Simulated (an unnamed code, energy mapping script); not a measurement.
# CrTe2 in the CdI2 structure: energy mapping under PBE+U (3.5 eV)

Aim: the exchange couplings of CrTe2 in the CdI2 structure from the energies of a few collinear orders, and the ordering temperature that they give.

Main program and level: unnamed code; PBE with U = 3.5 eV on Cr d, ortho-atomic projectors; plane waves, U on orthogonalised atomic orbitals unless named otherwise, collinear spin, no spin–orbit coupling.

Most raw output is cut from this account.

## 1. Set-up

It takes space group P-3m1 (No. 164, trigonal). The conventional cell has a = 3.864 Å, b = 3.864 Å, c = 5.874 Å, α = 90.00°, β = 90.00°, γ = 120.00°. Nearest to Cr lie 6 Te at 2.71 Å. Nearest to Te lie 3 Cr at 2.71 Å. CdI2 prototype, lattice guessed from radii. Farther neighbours and most contacts between anions are not listed.

This cell was built for the study (CdI2 prototype, lattice guessed from radii), not taken from an experiment; the compound need not form in this structure.

The cell was relaxed beforehand in the unnamed code under PBE with U = 2.8 eV on Cr d, ortho-atomic projectors, D3(BJ) dispersion, from parallel moments.

The U corrects the self-interaction that lets semilocal functionals spread d and f electrons too far. Its value here is typed, not computed.

## 2. Which atoms carry moments

One run in the crystal's own cell, under PBE with U = 3.32 eV on Cr d, ortho-atomic projectors, shows which elements keep a moment. Transition or f elements with 0.3 μB or more enter the spin model; moments induced on other atoms do not.

Input file input.yaml:

```yaml
crystal:
  lattice:
    - [3.864146512, 2.8373e-05, 0.0]
    - [-1.932097828, 3.346434857, 0.0]
    - [0.0, 0.0, 5.874184646]
  atoms:
    - { symbol: Cr, position: [0.0, 0.0, 0.0], spin: 3.0 }
    - { symbol: Te, position: [0.333333333, 0.666666667, 0.263088015] }
    - { symbol: Te, position: [0.666666667, 0.333333333, 0.736911985] }
magnetization:
  spin_polarized: true
kpoints:
  mp_grid: { grid: [8, 8, 5] }
hamiltonian:
  xc: pbe
  hubbard:
    sites: [{ species: Cr, l: d, u_eff: 3.32 }]
    projectors: ortho-atomic
scf:
  occupations: { method: fermi_dirac, width: 0.05 }
output:
  eigenvalues: true
```

Started as:

```
$ dft run input.yaml --threads 4 --pin off --max-ram 8192MiB --backend cpu --events-out ev --progress --plain --runs-dir out
```

Run time: 72 s. Hardware: 4 threads of Arm Neoverse V1, shared host; peak memory 1.2 GiB; 4.7 min of CPU time.

Spin moment in the sphere by atom:

| atom | spin moment in the sphere (μB) |
| --- | --- |
| Cr1 | 3.32 |
| Te2 | -0.25 |
| Te3 | -0.25 |

The run ends ferromagnetic; Cr carries the moments.

## 3. A run to fix the orbital filling

A corrected shell can settle in several orbital fillings. One parallel run, with an occupation width a fifth wider than the orders use, therefore is to supply the occupation matrices. All orders start from them.

input.yaml, the sections that differ from step 2:

```yaml
kpoints:
  mp_grid: { grid: [7, 7, 4] }
hamiltonian:
  xc: pbe
  hubbard:
    sites: [{ species: Cr, l: d, u_eff: 3.5 }]
    projectors: ortho-atomic
scf:
  occupations: { method: fermi_dirac, width: 0.06 }
# crystal, magnetization, output: as in step 2
```

Run time: 41 s. Hardware: 4 threads; peak memory 0.92 GiB.

Read from the output:

* final state: ferromagnetic
* electrons in the corrected shells: 4.968 e
* largest moment: 3.348 μB

## 4. Run 1 (parallel; cell A, 6 atoms)

Each cell gets its own parallel run on the same mesh, so that most of the mesh error cancels in the differences.

Input file input.yaml:

```yaml
crystal:
  lattice:
    - [-3.864146512, -2.8373e-05, 0.0]
    - [0.0, 0.0, -5.874184646]
    - [4.9144e-05, -6.692898087, 0.0]
  atoms:
    - { symbol: Cr, position: [0.5, 0.0, 0.5], spin: 3.0 }
    - { symbol: Cr, position: [0.0, 0.0, 0.0], spin: 3.0 }
    - { symbol: Te, position: [0.500000001, 0.736911985, 0.166666666] }
    - { symbol: Te, position: [0.0, 0.736911985, 0.666666666] }
    - { symbol: Te, position: [0.0, 0.263088015, 0.333333334] }
    - { symbol: Te, position: [0.499999999, 0.263088015, 0.833333334] }
magnetization:
  spin_polarized: true
kpoints:
  mp_grid: { grid: [6, 4, 4] }
hamiltonian:
  xc: pbe
  hubbard:
    sites:
      - { species: Cr, l: d, u_eff: 3.5 }
      - { site: 0, l: d, u_eff: 3.5, starting_ns: [{ spin: up, occupation_matrix: cr1_major }, { spin: down, occupation_matrix: cr1_minor }] }
      - { site: 1, l: d, u_eff: 3.5, starting_ns: [{ spin: up, occupation_matrix: cr1_major }, { spin: down, occupation_matrix: cr1_minor }] }
    projectors: ortho-atomic
    occupation_matrices:
      cr1_major:
        matrix:
          - [0.977, 0.0, 0.0, 0.0, 0.0]
          - [0.0, 0.779, 0.0, 0.0, -0.129]
          - [0.0, 0.0, 0.779, -0.129, 0.0]
          - [0.0, 0.0, -0.129, 0.894, 0.0]
          - [0.0, -0.129, 0.0, 0.0, 0.894]
      cr1_minor:
        matrix:
          - [0.052, 0.0, 0.0, 0.0, 0.0]
          - [0.0, 0.182, 0.0, 0.0, 0.088]
          - [0.0, 0.0, 0.182, 0.088, 0.0]
          - [0.0, 0.0, 0.088, 0.115, 0.0]
          - [0.0, 0.088, 0.0, 0.0, 0.115]
scf:
  occupations: { method: fermi_dirac, width: 0.05 }
output:
  eigenvalues: true
  write_density: true
  write_potential: true
  elf: true
  volumetric_format: npy
```

It took 23 s on 4 threads; peak memory 1 GiB; 88 s of CPU time.

Spin moment in the sphere by atom:

| atom | spin moment in the sphere (μB) |
| --- | --- |
| Cr1 | 3.37 |
| Cr2 | 3.37 |
| Te3 | -0.23 |
| Te4 | -0.23 |
| Te5 | -0.23 |
| Te6 | -0.23 |

The run ends ferromagnetic.

Spin density in the bc plane at fractional x = 0.000, with atoms of Cr and Te within 0.2 Å of it.

Values in e/Å³, 18 rows by 16 columns, each cell a mean:
```
3.1 1.4 0.4 0.1 0.0 0.0 0.0 0.0 0.0 0.0 0.0 0.0 0.0 0.2 0.6 2.1
0.9 0.5 0.2 0.0 0.0 0.0 0.0 0.0 0.0 0.0 0.0 0.0 0.0 0.1 0.2 0.5
0.2 0.1 0.1 0.0 0.0 0.0 0.0 0.0 0.0 0.0 0.0 0.0 0.0 0.0 0.0 0.1
0.0 0.0 0.0 0.0 0.0 0.0 0.0 0.0 0.0 0.0 0.0 0.0 0.0 0.0 0.0 0.0
0.0 0.0 0.0 0.0 0.0 0.0 0.0 0.0 0.0 0.0 0.0 0.0 0.0 0.0 0.0 0.0
0.0 0.0 0.0 0.0 0.0 0.0 0.0 0.0 0.0 0.0 0.0 0.0 0.0 0.0 0.0 0.0
0.0 0.0 0.0 0.0 0.0 0.0 0.0 0.0 0.0 0.0 0.0 0.0 0.0 0.0 0.0 0.0
0.0 0.0 0.0 0.0 0.0 0.0 0.0 0.0 0.0 0.0 0.0 0.0 0.0 0.0 0.0 0.0
0.0 0.0 0.0 0.0 0.0 0.0 0.0 0.0 0.0 0.0 0.0 0.0 0.0 0.0 0.0 0.0
0.0 0.0 0.0 0.0 0.0 0.0 0.0 0.0 0.0 0.0 0.0 0.0 0.0 0.0 0.0 0.0
0.0 0.0 0.0 0.0 0.0 0.0 0.0 0.0 0.0 0.0 0.0 0.0 0.0 0.0 0.0 0.0
0.0 0.0 0.0 0.0 0.0 0.0 0.0 0.0 0.0 0.0 0.0 0.0 0.0 0.0 0.0 0.0
0.0 0.0 0.0 0.0 0.0 0.0 0.0 0.0 0.0 0.0 0.0 0.0 0.0 0.0 0.0 0.0
0.0 0.0 0.0 0.0 0.0 0.0 0.0 0.0 0.0 0.0 0.0 0.0 0.0 0.0 0.0 0.0
0.1 0.0 0.0 0.0 0.0 0.0 0.0 0.0 0.0 0.0 0.0 0.0 0.0 0.0 0.1 0.1
0.4 0.1 0.1 0.0 0.0 0.0 0.0 0.0 0.0 0.0 0.0 0.0 0.0 0.1 0.2 0.4
1.7 0.7 0.2 0.1 0.0 0.0 0.0 0.0 0.0 0.0 0.0 0.0 0.0 0.1 0.5 1.4
4.4 1.9 0.5 0.1 0.0 0.0 0.0 0.0 0.0 0.0 0.0 0.0 0.0 0.2 0.9 3.1
```
Columns run along b (5.9 Å), rows up along c (6.7 Å). Atoms in or near the plane, at fractional coordinates: Cr at (0.00, 0.00), Te at (0.74, 0.67), Te at (0.26, 0.33).

ELF in the bc plane at fractional x = 0.000, with atoms of Cr and Te within 0.2 Å of it. It is the smooth field of the valence electrons, not physical close to the nuclei.

Ten even steps from '_' (0.01) to '@' (0.93), each cell a mean:
```
@@##--......__________......==%%
++--........______..--====--::==
......::....____::++********==::
::........____..==**++++==++**==
::..__________::****==....--++++
::____________--##++::____..==++
::____________::****--____::==++
::..::----::....++**++----==++++
::--++++****++::::++**++++++++--
--++++====++**++::::==++++==--::
--++==::..::++**==..__..........
====--______==**++..__________..
==++--..__..==**++..__________..
--**++==--==****--______........
::==**********++..____..........
--::--++**++==::______..::....--
%%++::::--::..________......--##
@@%%--....____________......**@@
```
Columns run along b (5.9 Å), rows up along c (6.7 Å). Atoms in or near the plane, at fractional coordinates: Cr at (0.00, 0.00), Te at (0.74, 0.67), Te at (0.26, 0.33).

## 5. Order 2: compensated +−, cell A of 6 atoms

This order reverses 4 of the 6 neighbours at 3.86 Å and 0 of the 2 neighbours at 5.87 Å, counted for an average magnetic atom.

Changes to input.yaml since step 4:

```diff
@@ -7,3 +7,3 @@
     - { symbol: Cr, position: [0.5, 0.0, 0.5], spin: 3.0 }
-    - { symbol: Cr, position: [0.0, 0.0, 0.0], spin: 3.0 }
+    - { symbol: Cr, position: [0.0, 0.0, 0.0], spin: -3.0 }
     - { symbol: Te, position: [0.500000001, 0.736911985, 0.166666666] }
@@ -22,3 +22,3 @@
       - { site: 0, l: d, u_eff: 3.5, starting_ns: [{ spin: up, occupation_matrix: cr1_major }, { spin: down, occupation_matrix: cr1_minor }] }
-      - { site: 1, l: d, u_eff: 3.5, starting_ns: [{ spin: up, occupation_matrix: cr1_major }, { spin: down, occupation_matrix: cr1_minor }] }
+      - { site: 1, l: d, u_eff: 3.5, starting_ns: [{ spin: up, occupation_matrix: cr1_minor }, { spin: down, occupation_matrix: cr1_major }] }
     projectors: ortho-atomic
```

It took 26 s on 4 threads; peak memory 1.1 GiB; 99 s of CPU time.

Spin moment in the sphere by atom:

| atom | spin moment in the sphere (μB) |
| --- | --- |
| Cr1 | 3.37 |
| Cr2 | -3.37 |
| Te3 | 0.07 |
| Te4 | -0.07 |
| Te5 | -0.07 |
| Te6 | 0.07 |

The run ends antiferromagnetic, 56.24 meV a magnetic atom above the parallel order of its cell (energies taken at zero occupation width, not the printed F).

Spin density in the bc plane at fractional x = 0.000, with atoms of Cr and Te within 0.2 Å of it.

Values in e/Å³, 18 rows by 16 columns, each cell a mean:
```
-3.1 -1.4 -0.4 -0.1  0.0  0.0  0.0  0.0  0.0  0.0  0.0  0.0  0.0 -0.2 -0.6 -2.1
-0.9 -0.5 -0.2  0.0  0.0  0.0  0.0  0.0  0.0  0.0  0.0  0.0  0.0 -0.1 -0.1 -0.5
-0.2 -0.1 -0.1  0.0  0.0  0.0  0.0  0.0  0.0  0.0  0.0  0.0  0.0  0.0  0.0 -0.1
 0.0  0.0  0.0  0.0  0.0  0.0  0.0  0.0  0.0  0.0  0.0  0.0  0.0  0.0  0.0  0.0
 0.0  0.0  0.0  0.0  0.0  0.0  0.0  0.0  0.0  0.0  0.0  0.0  0.0  0.0  0.0  0.0
 0.0  0.0  0.0  0.0  0.0  0.0  0.0  0.0  0.0  0.0  0.0  0.0  0.0  0.0  0.0  0.0
 0.0  0.0  0.0  0.0  0.0  0.0  0.0  0.0  0.0  0.0  0.0  0.0  0.0  0.0  0.0  0.0
 0.0  0.0  0.0  0.0  0.0  0.0  0.0  0.0  0.0  0.0  0.0  0.0  0.0  0.0  0.0  0.0
 0.0  0.0  0.0  0.0  0.0  0.0  0.0  0.0  0.0  0.0  0.0  0.0  0.0  0.0  0.0  0.0
 0.0  0.0  0.0  0.0  0.0  0.0  0.0  0.0  0.0  0.0  0.0  0.0  0.0  0.0  0.0  0.0
 0.0  0.0  0.0  0.0  0.0  0.0  0.0  0.0  0.0  0.0  0.0  0.0  0.0  0.0  0.0  0.0
 0.0  0.0  0.0  0.0  0.0  0.0  0.0  0.0  0.0  0.0  0.0  0.0  0.0  0.0  0.0  0.0
 0.0  0.0  0.0  0.0  0.0  0.0  0.0  0.0  0.0  0.0  0.0  0.0  0.0  0.0  0.0  0.0
 0.0  0.0  0.0  0.0  0.0  0.0  0.0  0.0  0.0  0.0  0.0  0.0  0.0  0.0  0.0  0.0
-0.1  0.0  0.0  0.0  0.0  0.0  0.0  0.0  0.0  0.0  0.0  0.0  0.0  0.0 -0.1 -0.1
-0.4 -0.1  0.0  0.0  0.0  0.0  0.0  0.0  0.0  0.0  0.0  0.0  0.0 -0.1 -0.2 -0.4
-1.7 -0.7 -0.2 -0.1  0.0  0.0  0.0  0.0  0.0  0.0  0.0  0.0  0.0 -0.1 -0.5 -1.4
-4.4 -1.9 -0.5 -0.1  0.0  0.0  0.0  0.0  0.0  0.0  0.0  0.0  0.0 -0.2 -0.9 -3.1
```
Columns run along b (5.9 Å), rows up along c (6.7 Å). Atoms in or near the plane, at fractional coordinates: Cr at (0.00, 0.00), Te at (0.74, 0.67), Te at (0.26, 0.33).

ELF in the bc plane at fractional x = 0.000, with atoms of Cr and Te within 0.2 Å of it. It is the smooth field of the valence electrons, not physical close to the nuclei.

Values, 18 rows by 16 columns, each cell a mean:
```
0.88 0.70 0.29 0.15 0.16 0.11 0.05 0.02 0.02 0.04 0.10 0.17 0.19 0.17 0.46 0.80
0.56 0.37 0.17 0.18 0.19 0.13 0.07 0.04 0.06 0.18 0.34 0.46 0.47 0.31 0.20 0.40
0.18 0.15 0.17 0.20 0.18 0.12 0.07 0.07 0.21 0.48 0.60 0.62 0.65 0.63 0.42 0.21
0.20 0.14 0.15 0.16 0.13 0.09 0.07 0.13 0.45 0.63 0.56 0.47 0.47 0.56 0.61 0.44
0.25 0.11 0.09 0.08 0.07 0.06 0.07 0.23 0.61 0.59 0.40 0.16 0.15 0.33 0.50 0.51
0.26 0.09 0.05 0.04 0.04 0.04 0.07 0.30 0.66 0.55 0.24 0.02 0.02 0.17 0.42 0.47
0.25 0.10 0.07 0.08 0.07 0.06 0.07 0.26 0.64 0.57 0.30 0.06 0.05 0.22 0.44 0.48
0.23 0.17 0.24 0.31 0.33 0.27 0.18 0.19 0.50 0.61 0.50 0.34 0.31 0.42 0.52 0.47
0.23 0.35 0.51 0.55 0.56 0.57 0.49 0.28 0.28 0.52 0.59 0.54 0.52 0.55 0.53 0.35
0.30 0.52 0.53 0.47 0.45 0.51 0.60 0.55 0.25 0.23 0.39 0.48 0.49 0.44 0.31 0.20
0.37 0.50 0.42 0.21 0.12 0.25 0.51 0.64 0.42 0.13 0.10 0.14 0.16 0.14 0.11 0.15
0.39 0.46 0.33 0.06 0.01 0.08 0.42 0.63 0.54 0.15 0.04 0.04 0.04 0.05 0.06 0.14
0.39 0.49 0.37 0.12 0.03 0.14 0.46 0.64 0.50 0.13 0.05 0.05 0.06 0.06 0.07 0.15
0.36 0.57 0.53 0.39 0.31 0.40 0.56 0.64 0.35 0.10 0.07 0.09 0.11 0.12 0.12 0.16
0.21 0.43 0.63 0.62 0.57 0.58 0.61 0.49 0.17 0.07 0.08 0.13 0.18 0.18 0.15 0.14
0.30 0.21 0.35 0.57 0.61 0.56 0.43 0.21 0.07 0.05 0.09 0.16 0.21 0.18 0.17 0.30
0.75 0.50 0.21 0.24 0.30 0.24 0.13 0.05 0.03 0.04 0.08 0.15 0.18 0.16 0.36 0.70
0.93 0.77 0.35 0.15 0.14 0.10 0.05 0.02 0.01 0.03 0.07 0.12 0.14 0.19 0.57 0.88
```
Columns run along b (5.9 Å), rows up along c (6.7 Å). Atoms in or near the plane, at fractional coordinates: Cr at (0.00, 0.00), Te at (0.74, 0.67), Te at (0.26, 0.33).

## 6. Parallel start in cell B (6 atoms)

The parallel order again, as the reference for this cell.

This run holds the same structure in another cell (b 5.874 → 3.864 Å, c 6.693 → 11.748 Å, γ 90.0 → 120.0°).

Input file input.yaml:

```yaml
crystal:
  lattice:
    - [3.864146512, 2.8373e-05, 0.0]
    - [-1.932097828, 3.346434857, 0.0]
    - [0.0, 0.0, 11.748369292]
  atoms:
    - { symbol: Cr, position: [0.0, 0.0, 0.0], spin: 3.0 }
    - { symbol: Cr, position: [0.0, 0.0, 0.5], spin: 3.0 }
    - { symbol: Te, position: [0.333333333, 0.666666667, 0.131544008] }
    - { symbol: Te, position: [0.333333333, 0.666666667, 0.631544008] }
    - { symbol: Te, position: [0.666666667, 0.333333333, 0.368455992] }
    - { symbol: Te, position: [0.666666667, 0.333333333, 0.868455992] }
magnetization:
  spin_polarized: true
kpoints:
  mp_grid: { grid: [7, 7, 2] }
hamiltonian:
  xc: pbe
  hubbard:
    sites:
      - { species: Cr, l: d, u_eff: 3.5 }
      - { site: 0, l: d, u_eff: 3.5, starting_ns: [{ spin: up, occupation_matrix: cr1_major }, { spin: down, occupation_matrix: cr1_minor }] }
      - { site: 1, l: d, u_eff: 3.5, starting_ns: [{ spin: up, occupation_matrix: cr1_major }, { spin: down, occupation_matrix: cr1_minor }] }
    projectors: ortho-atomic
    occupation_matrices:
      cr1_major:
        matrix:
          - [0.977, 0.0, 0.0, 0.0, 0.0]
          - [0.0, 0.779, 0.0, 0.0, -0.129]
          - [0.0, 0.0, 0.779, -0.129, 0.0]
          - [0.0, 0.0, -0.129, 0.894, 0.0]
          - [0.0, -0.129, 0.0, 0.0, 0.894]
      cr1_minor:
        matrix:
          - [0.052, 0.0, 0.0, 0.0, 0.0]
          - [0.0, 0.182, 0.0, 0.0, 0.088]
          - [0.0, 0.0, 0.182, 0.088, 0.0]
          - [0.0, 0.0, 0.088, 0.115, 0.0]
          - [0.0, 0.088, 0.0, 0.0, 0.115]
scf:
  occupations: { method: fermi_dirac, width: 0.05 }
output:
  eigenvalues: true
```

Elapsed: 6.2 s, on 4 threads; peak memory 0.68 GiB.

The run ends ferromagnetic. For each magnetic atom its energy differs from the parallel run of the first cell by -0.29 meV, an error that one common reference would have brought in.

## 7. Order 4: compensated +−, cell B of 6 atoms

This order reverses 0 of the 6 neighbours at 3.86 Å and 2 of the 2 neighbours at 5.87 Å, counted for an average magnetic atom.

Changes to input.yaml since step 6:

```diff
@@ -7,3 +7,3 @@
     - { symbol: Cr, position: [0.0, 0.0, 0.0], spin: 3.0 }
-    - { symbol: Cr, position: [0.0, 0.0, 0.5], spin: 3.0 }
+    - { symbol: Cr, position: [0.0, 0.0, 0.5], spin: -3.0 }
     - { symbol: Te, position: [0.333333333, 0.666666667, 0.131544008] }
@@ -22,3 +22,3 @@
       - { site: 0, l: d, u_eff: 3.5, starting_ns: [{ spin: up, occupation_matrix: cr1_major }, { spin: down, occupation_matrix: cr1_minor }] }
-      - { site: 1, l: d, u_eff: 3.5, starting_ns: [{ spin: up, occupation_matrix: cr1_major }, { spin: down, occupation_matrix: cr1_minor }] }
+      - { site: 1, l: d, u_eff: 3.5, starting_ns: [{ spin: up, occupation_matrix: cr1_minor }, { spin: down, occupation_matrix: cr1_major }] }
     projectors: ortho-atomic
```

Wall time 3.7 s (4 threads); peak memory 0.68 GiB.

The run ends antiferromagnetic, 56.62 meV a magnetic atom below the parallel order of its cell (energies taken at zero occupation width, not the printed F).

## 8. Mapping onto a Heisenberg model

Each energy difference is a sum of couplings weighted by the pairs that the order reverses. A few near shells are fitted to the differences by least squares. Energies are those extrapolated to zero occupation width, not the free energies F.

Energies from the parallel order of the same cell:

| order | atoms | energy (meV a magnetic atom) | moments (μB) | moments kept as typed | opposed neighbours at 3.86, 5.87 Å |
| --- | --- | --- | --- | --- | --- |
| parallel in cell A | 6 | 0.00 | 3.37 | yes | 0, 0 |
| compensated +− in cell A | 6 | 56.24 | 3.37 | yes | 4, 0 |
| parallel in cell B | 6 | 0.00 | 3.35 | yes | 0, 0 |
| compensated +− in cell B | 6 | -56.62 | 3.46 | yes | 0, 2 |

Fitted to E = −Σ J e·e over ordered pairs of unit vectors (J > 0 favours parallel moments):

| pair | distance (Å) | neighbours | J (meV) |
| --- | --- | --- | --- |
| Cr–Cr | 3.86 | 6 | 7.03 |
| Cr–Cr | 5.87 | 2 | -14.2 |

These orders cannot tell some unfitted shells from fitted ones: the value at 3.86 Å holds J(3.86) + J(6.69) + 2 J(7.03) and the value at 5.87 Å holds J(5.87) + 6 J(7.03); other unfitted shells add to the values wholly or in part. No temperature is drawn.

Limits of this fit: a shell as near as the strongest one is not fixed by these orders, so no temperature is drawn.

## 9. What came out

| Item | Value |
| --- | --- |
| lowest order tried | compensated +− in cell B |
| largest fitted value (a combination of shells), Cr–Cr at 5.87 Å | -14.2 meV |

In words: Of the orders tried, CrTe2 in the CdI2 structure prefers the order “compensated +− in cell B” under PBE+U (3.5 eV), with 0 of 6 neighbours at 3.86 Å and 2 of 2 neighbours at 5.87 Å opposed. Orders that were not tried, spirals among them, may lie lower. The largest fitted value is -14 meV, at 5.87 Å. It is a combination of shells that these orders cannot split, so neither its size nor its sign can be laid on that pair alone. The orders also reverse pairs at 6.69 and 7.03 Å, which are not fitted, so the fitted values hold their part too. No fitted order reverses the pairs at 7.73 Å, so their coupling is unknown and is set to zero in the model. 2 energy differences fix 2 couplings with none to spare, so the fit tests nothing. In the fitted orders moments change by up to 3.3 % against the parallel run of the same cell, so their size stays put. A shell as near as the strongest one is not fixed by these orders, so no temperature is given. Every order is gapless on its mesh at this level. In a metal exchange reaches farther, and a short model of fixed moments is less apt. With a near shell that the orders cannot separate, no temperature is given. The cell was built from a prototype and relaxed; a distortion that needs a larger cell, or another structure that the compound may prefer, is not captured.

[Logs and program files are shortened in this print: banners, set-up blocks, solver, clock and traceback lines can be left out without a mark of their own.]

[Logs are printed without paths, hosts, clocks, repeated set-up lines and the standing remarks that a program may print on its own settings, such as how far it seeks lower states.]

[Hosts, paths, dates, database ids (printed as entryN), source tags and the programs' standing remarks are cut or masked in the printed files.]

[Where a cell is said to come from a database of computed structures, the database is the Materials Project.]
